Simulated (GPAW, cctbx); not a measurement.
## Bonding in CsCu3 as X-rays see it

Aim: compute the bonding part of the density of CsCu3, find which reflections carry it, and see how it biases an ordinary refinement.

The cell comes from substitution in a known structure type and wasn't matched to any measured phase. All numbers below are calculated.

**1. Find the equilibrium geometry**

The density hangs on the geometry, so cell and atoms are relaxed first, with the symmetry held. The cutoff is set higher than for the density because stress converges slowly with plane waves.

Settings: GPAW 26.7.0, PBE, 570 eV, 4×3×3 k-points (along the axes of the calculation cell), Fermi–Dirac width 0.1 eV, BFGS to 0.03 eV/Å.

```text
cell
1.0
     0.000000000    0.000000000    5.743000000
     6.815000000    0.000000000    0.000000000
    -3.407500000    5.901963127    0.000000000
Cs Cu
2 6
Direct
0.250000000 0.666666667 0.333333333
0.750000000 0.333333333 0.666666667
0.250000000 0.169000000 0.831000000
0.250000000 0.662000000 0.831000000
0.750000000 0.831000000 0.662000000
0.750000000 0.338000000 0.169000000
0.750000000 0.831000000 0.169000000
0.250000000 0.169000000 0.338000000
```

```console
$ OMP_NUM_THREADS=1 mpirun -n 4 gpaw python run.py > gpaw.log
```

```text
BFGS:    0      -14.757904        0.715858
BFGS:    1      -14.779840        0.711423
BFGS:    2      -15.123483        0.634291
BFGS:    3      -15.500922        0.558613
...
BFGS:   29      -20.753855        0.131611
BFGS:   30      -20.775924        0.071785
BFGS:   31      -20.778597        0.022353
cell  4.2604 7.7706 7.7706  120.00 90.00 90.00
volume 222.788 A^3, largest force 0.010 eV/A, largest stress 0.13 GPa
```

The cell moved far, while the k-mesh and basis were chosen for the start, so the final shape may be somewhat biased.

After 31 steps the volume has changed by -3.6 % and the energy by -6.021 eV; the largest stress left is 0.13 GPa. It took 10 min on 4 cores of Arm Neoverse V2 (shared host), peak memory 1.4 GiB.

Relaxed structure: P6_3/mmc (no. 194), a = 7.7706 Å, b = 7.7706 Å, c = 4.2604 Å, α = 90.00°, β = 90.00°, γ = 120.00°.

```
atom  mult.       x       y    z
 Cs1      2     2/3     1/3  1/4
 Cu1      6  0.1042  0.8958  1/4
```

**2. Density and charge transfer**

X-rays see the whole electron density, so the PAW density is rebuilt with its core regions. Subtracting spherical free atoms from the same code cancels the cores and leaves the deformation density Δρ, the part due to bonding.

Settings: PBE, 450 eV, 6×4×4 k-points (along the axes of the calculation cell), Fermi–Dirac width 0.1 eV; primitive cell of 8 atoms.

```console
$ OMP_NUM_THREADS=1 mpirun -n 4 gpaw python run.py > gpaw.log
```

```text
|iter:   1|       0s |  -24.777916 | +0.06 |       |
|iter:   2|       3s |  -23.050352 | -1.46 | -1.00 |
|iter:   3|       5s |  -20.725655 | -1.00 | -1.11 |
...
|iter:   9|      18s |  -20.548259c| -5.95 | -3.91 |
|iter:  10|      20s |  -20.548252c| -6.62 | -4.33c|
|iter:  11|      22s |  -20.548252c| -7.49c| -4.86c|
```

```text
grid (42, 80, 80)  electrons 284.000  moved by bonding 1.486 e
deformation density beyond 0.5 A of the nuclei: max 0.049, min -0.146 e/A^3
atom        x       y       z   Voronoi charge  moment
Cs1    0.2500  0.6667  0.3333      0.178       0.00
Cs2    0.7500  0.3333  0.6667      0.178       0.00
Cu3    0.2500  0.1042  0.8958     -0.059       0.00
Cu4    0.2500  0.7915  0.8958     -0.059       0.00
Cu5    0.7500  0.8958  0.7915     -0.059       0.00
Cu6    0.7500  0.2085  0.1042     -0.059       0.00
Cu7    0.7500  0.8958  0.1042     -0.059       0.00
Cu8    0.2500  0.1042  0.2085     -0.059       0.00
mean inner potential of superposed free atoms 13.892 V
total magnetic moment 0.000 muB
```

Deformation density in a plane through the shortest contact of the Cu atom at the origin, in 0.01 e/Å³ (clipped at ±99); x from -1.6 to 4.0 Å, y from 2.4 down to -2.4 Å:

```text
 -1  -1   0   1   1   0  -5   .   .  -5   0   1   1   0  -1  -1
 -1   0   1   1   2   0  -7   .   .  -7   0   2   1   1   0  -1
  0   0   1   2   3   2  -3  -9  -9  -3   2   3   2   1   0   0
  0   1   1   2   3   4   4   1   1   4   4   3   2   1   1   0
  0   1   1   0  -2   0   3   3   3   3   0  -2  -1   1   1   0
  0   1   0  -5   . -11  -3   3   3  -3 -11   .  -6   0   1   0
  0   0  -1 -10   .   .  -5   3   3  -5   .   . -11  -1   1   0
  0   1   1  -3   .  -8  -3   3   3  -3  -8   .  -3   1   1   0
  0   1   1   0  -2  -2   1   3   3   1  -2  -2   0   1   1   0
  0   0   1   0   0   1   2   2   2   2   1   0   1   1   0   0
 -1   0   0   0   0   1   1   1   1   1   1   0   0   0   0  -1
 -1  -1   0   0   0   0   0   0   0   0   0   0   0   0  -1  -1
 -1  -1  -1  -1  -1   0  -1  -1  -1  -1   0  -1  -1  -1  -1  -1
```

Atoms in or within 0.15 Å of the plane: Cu (0.0, 0.0), Cu (2.4, 0.0), Cu (1.2, 2.1) Å. Dots mark points within about 0.45 Å of a nucleus; large values next to them are atomic features.

Cu gains most (-0.06 e) and Cs loses most (+0.18 e), as electronegativity suggests. Along the shortest contact from the Cu atom at the map's origin, Cu–Cu at 2.43 Å, Δρ is +0.04 e/Å³ at the midpoint and highest, +0.04, 1.10 Å from Cu (points within 0.5 Å of a nucleus left out): little piles up between the atoms. Point values carry grid noise of about 0.01 e/Å³. The run needed 11 iterations, 30 s.

**3. From the density to structure factors**

The Fourier components of Δρ, added to those of the free atoms, give the static X-ray structure factors; the Mott–Bethe relation turns them into the Fourier components V of the potential that fast electrons feel.

```text
static structure factors of the conventional cell: F in electrons, V (Mott-Bethe) in volts
   h  k  l      d  |F| table  |F| free   |F| DFT   change   |V| free  |V| DFT  change %
   1  0  0  6.7295    50.599    50.460    50.682    0.222     1.405    1.198    -14.7
   1  1  0  3.8853   109.607   109.621   109.532   -0.089     4.304    4.332      0.6
   1  0  1  3.5997    70.241    70.308    70.405    0.097     2.756    2.730     -0.9
   2  0  0  3.3648    65.217    65.166    65.211    0.045     2.370    2.360     -0.4
   2  0  1  2.6406   145.876   145.512   145.037   -0.476     4.720    4.788      1.4
   2  1  0  2.5435    94.521    94.234    93.954   -0.280     2.999    3.036      1.2
   3  0  0  2.2432    17.915    18.455    18.870    0.416     0.633    0.590     -6.8
   2  1  1  2.1839    17.009    17.473    17.861    0.388     0.575    0.537     -6.6
   0  0  2  2.1302   216.838   215.915   214.927   -0.988     6.356    6.449      1.5
   1  0  2  2.0309    39.613    38.965    38.467   -0.498     1.103    1.146      3.8
   3  0  1  1.9849   110.539   109.696   108.945   -0.751     3.123    3.184      1.9
   2  2  0  1.9427    62.924    63.131    63.237    0.106     1.789    1.781     -0.5
   1  1  2  1.8679    89.115    89.112    89.052   -0.060     2.467    2.471      0.2
   3  1  0  1.8664    75.880    75.641    75.435   -0.206     2.099    2.114      0.7
```

The largest X-ray change is -0.99 e on 002, 0.5 % of |F|. For electrons V goes as (Z − F)/g², so a change of F counts against Z − F, which is small at low angle and wherever the atoms' terms cancel: |V| of 100 moves by -14.7 % (1.41 to 1.20 V) against +0.4 % in |F|. The tabulated Hartree–Fock atoms differ from the free DFT atoms by up to 0.92 e, so the choice of reference atom matters too.

**4. Convergence**

Cutoff and k-mesh: one is changed at a time, to find what the result needs.

```
                   run  ΔF 002 (e)  ΔF 301 (e)  ΔF 102 (e)  q(Cu) (e)  moved (e)   time
          450 eV 6×4×4      -0.988      -0.751      -0.498     -0.059      1.486   30 s
          250 eV 6×4×4      -1.000      -0.763      -0.506     -0.060      1.557   13 s
          350 eV 6×4×4      -1.005      -0.765      -0.508     -0.060      1.572   21 s
          750 eV 6×4×4      -0.983      -0.749      -0.496     -0.059      1.470   64 s
          450 eV 2×1×1      -0.982      -0.764      -0.486     -0.052      1.470    8 s
          450 eV 3×2×2      -0.983      -0.745      -0.508     -0.058      1.468   11 s
450 eV 1×1×1 (unsound)      -0.691      -0.702      -0.317     -0.029      1.282  5.5 s
```

Within 0.02 e of the base on all three: 450 eV 2×1×1, 450 eV 3×2×2, 250 eV 6×4×4, 350 eV 6×4×4 and 750 eV 6×4×4. The largest error, 0.017 e, comes with 350 eV 6×4×4. The run marked unsound (k-mesh far too coarse) misses ΔF(002) by 0.297 e. Times are from shared hosts.

**5. Refining ordinary atoms against data with bonding**

Routine crystallography fits spherical atoms. To see the bias, intensities are simulated from tabulated atoms plus the DFT change ΔF, so that bonding alone can misfit (14188 reflections of the full sphere, merged to the counts below, to 0.4 Å, 1.5 % proportional noise plus counting noise, assumed isotropic U as listed, Δρ smeared by the mean U) and refined with cctbx over different ranges.

```
                    range  data      R1  GooF  U Cs1 (true 0.006)  U Cu1 (true 0.0076)  largest shift (Å)  Δρ max, min (e/Å³)
                 all data   732  0.0043  0.99              0.0060               0.0076             0.0000         0.32, -0.31
 low resolution, d > 0.84    95  0.0030  1.18              0.0058               0.0076             0.0000         0.15, -0.12
     high order, d < 0.75   605  0.0049  0.93              0.0060               0.0076             0.0000         0.30, -0.23
occupancies free, d > 0.7   154  0.0031  1.02              0.0059               0.0074             0.0000         0.17, -0.12
```

With all data GooF is 0.99, so at this noise the bonding hardly shows; the top residual peak lies 1.76 Å from Cu and 1.76 Å from Cu. No U is off by more than 3 s.u. at low resolution. With Cs1 held at 1 and the scale free, the other occupancies refine to Cu1 0.995(0.001), on sites that are all full: they absorb part of the misfit, and only ratios to the fixed site mean anything.

**6. Answer**

Bonding moves 1.49 e in the primitive cell of CsCu3 and changes the structure factors of the conventional cell in the table above by at most 0.99 e (002, 0.5 %), and among reflections above 2 % of the strongest by up to 2.3 % (300). The shortest bond, Cu–Cu, has Δρ = +0.04 e/Å³ at its midpoint. Within 0.02 e of the base on all three: 450 eV 2×1×1, 450 eV 3×2×2, 250 eV 6×4×4, 350 eV 6×4×4 and 750 eV 6×4×4. The largest error, 0.017 e, comes with 350 eV 6×4×4. With all data GooF is 0.99, so at this noise the bonding hardly shows. Limits: static density, frozen cores, no spin–orbit coupling.

[Outputs are excerpts: Python notices, other lines and further rows are left out; steps that failed or that the build refused (PBEsol, TPSS) are not shown.]

[Logs are printed without paths, hosts, clocks, repeated set-up lines and the standing remarks that a program may print on its own settings, such as how far it seeks lower states.]
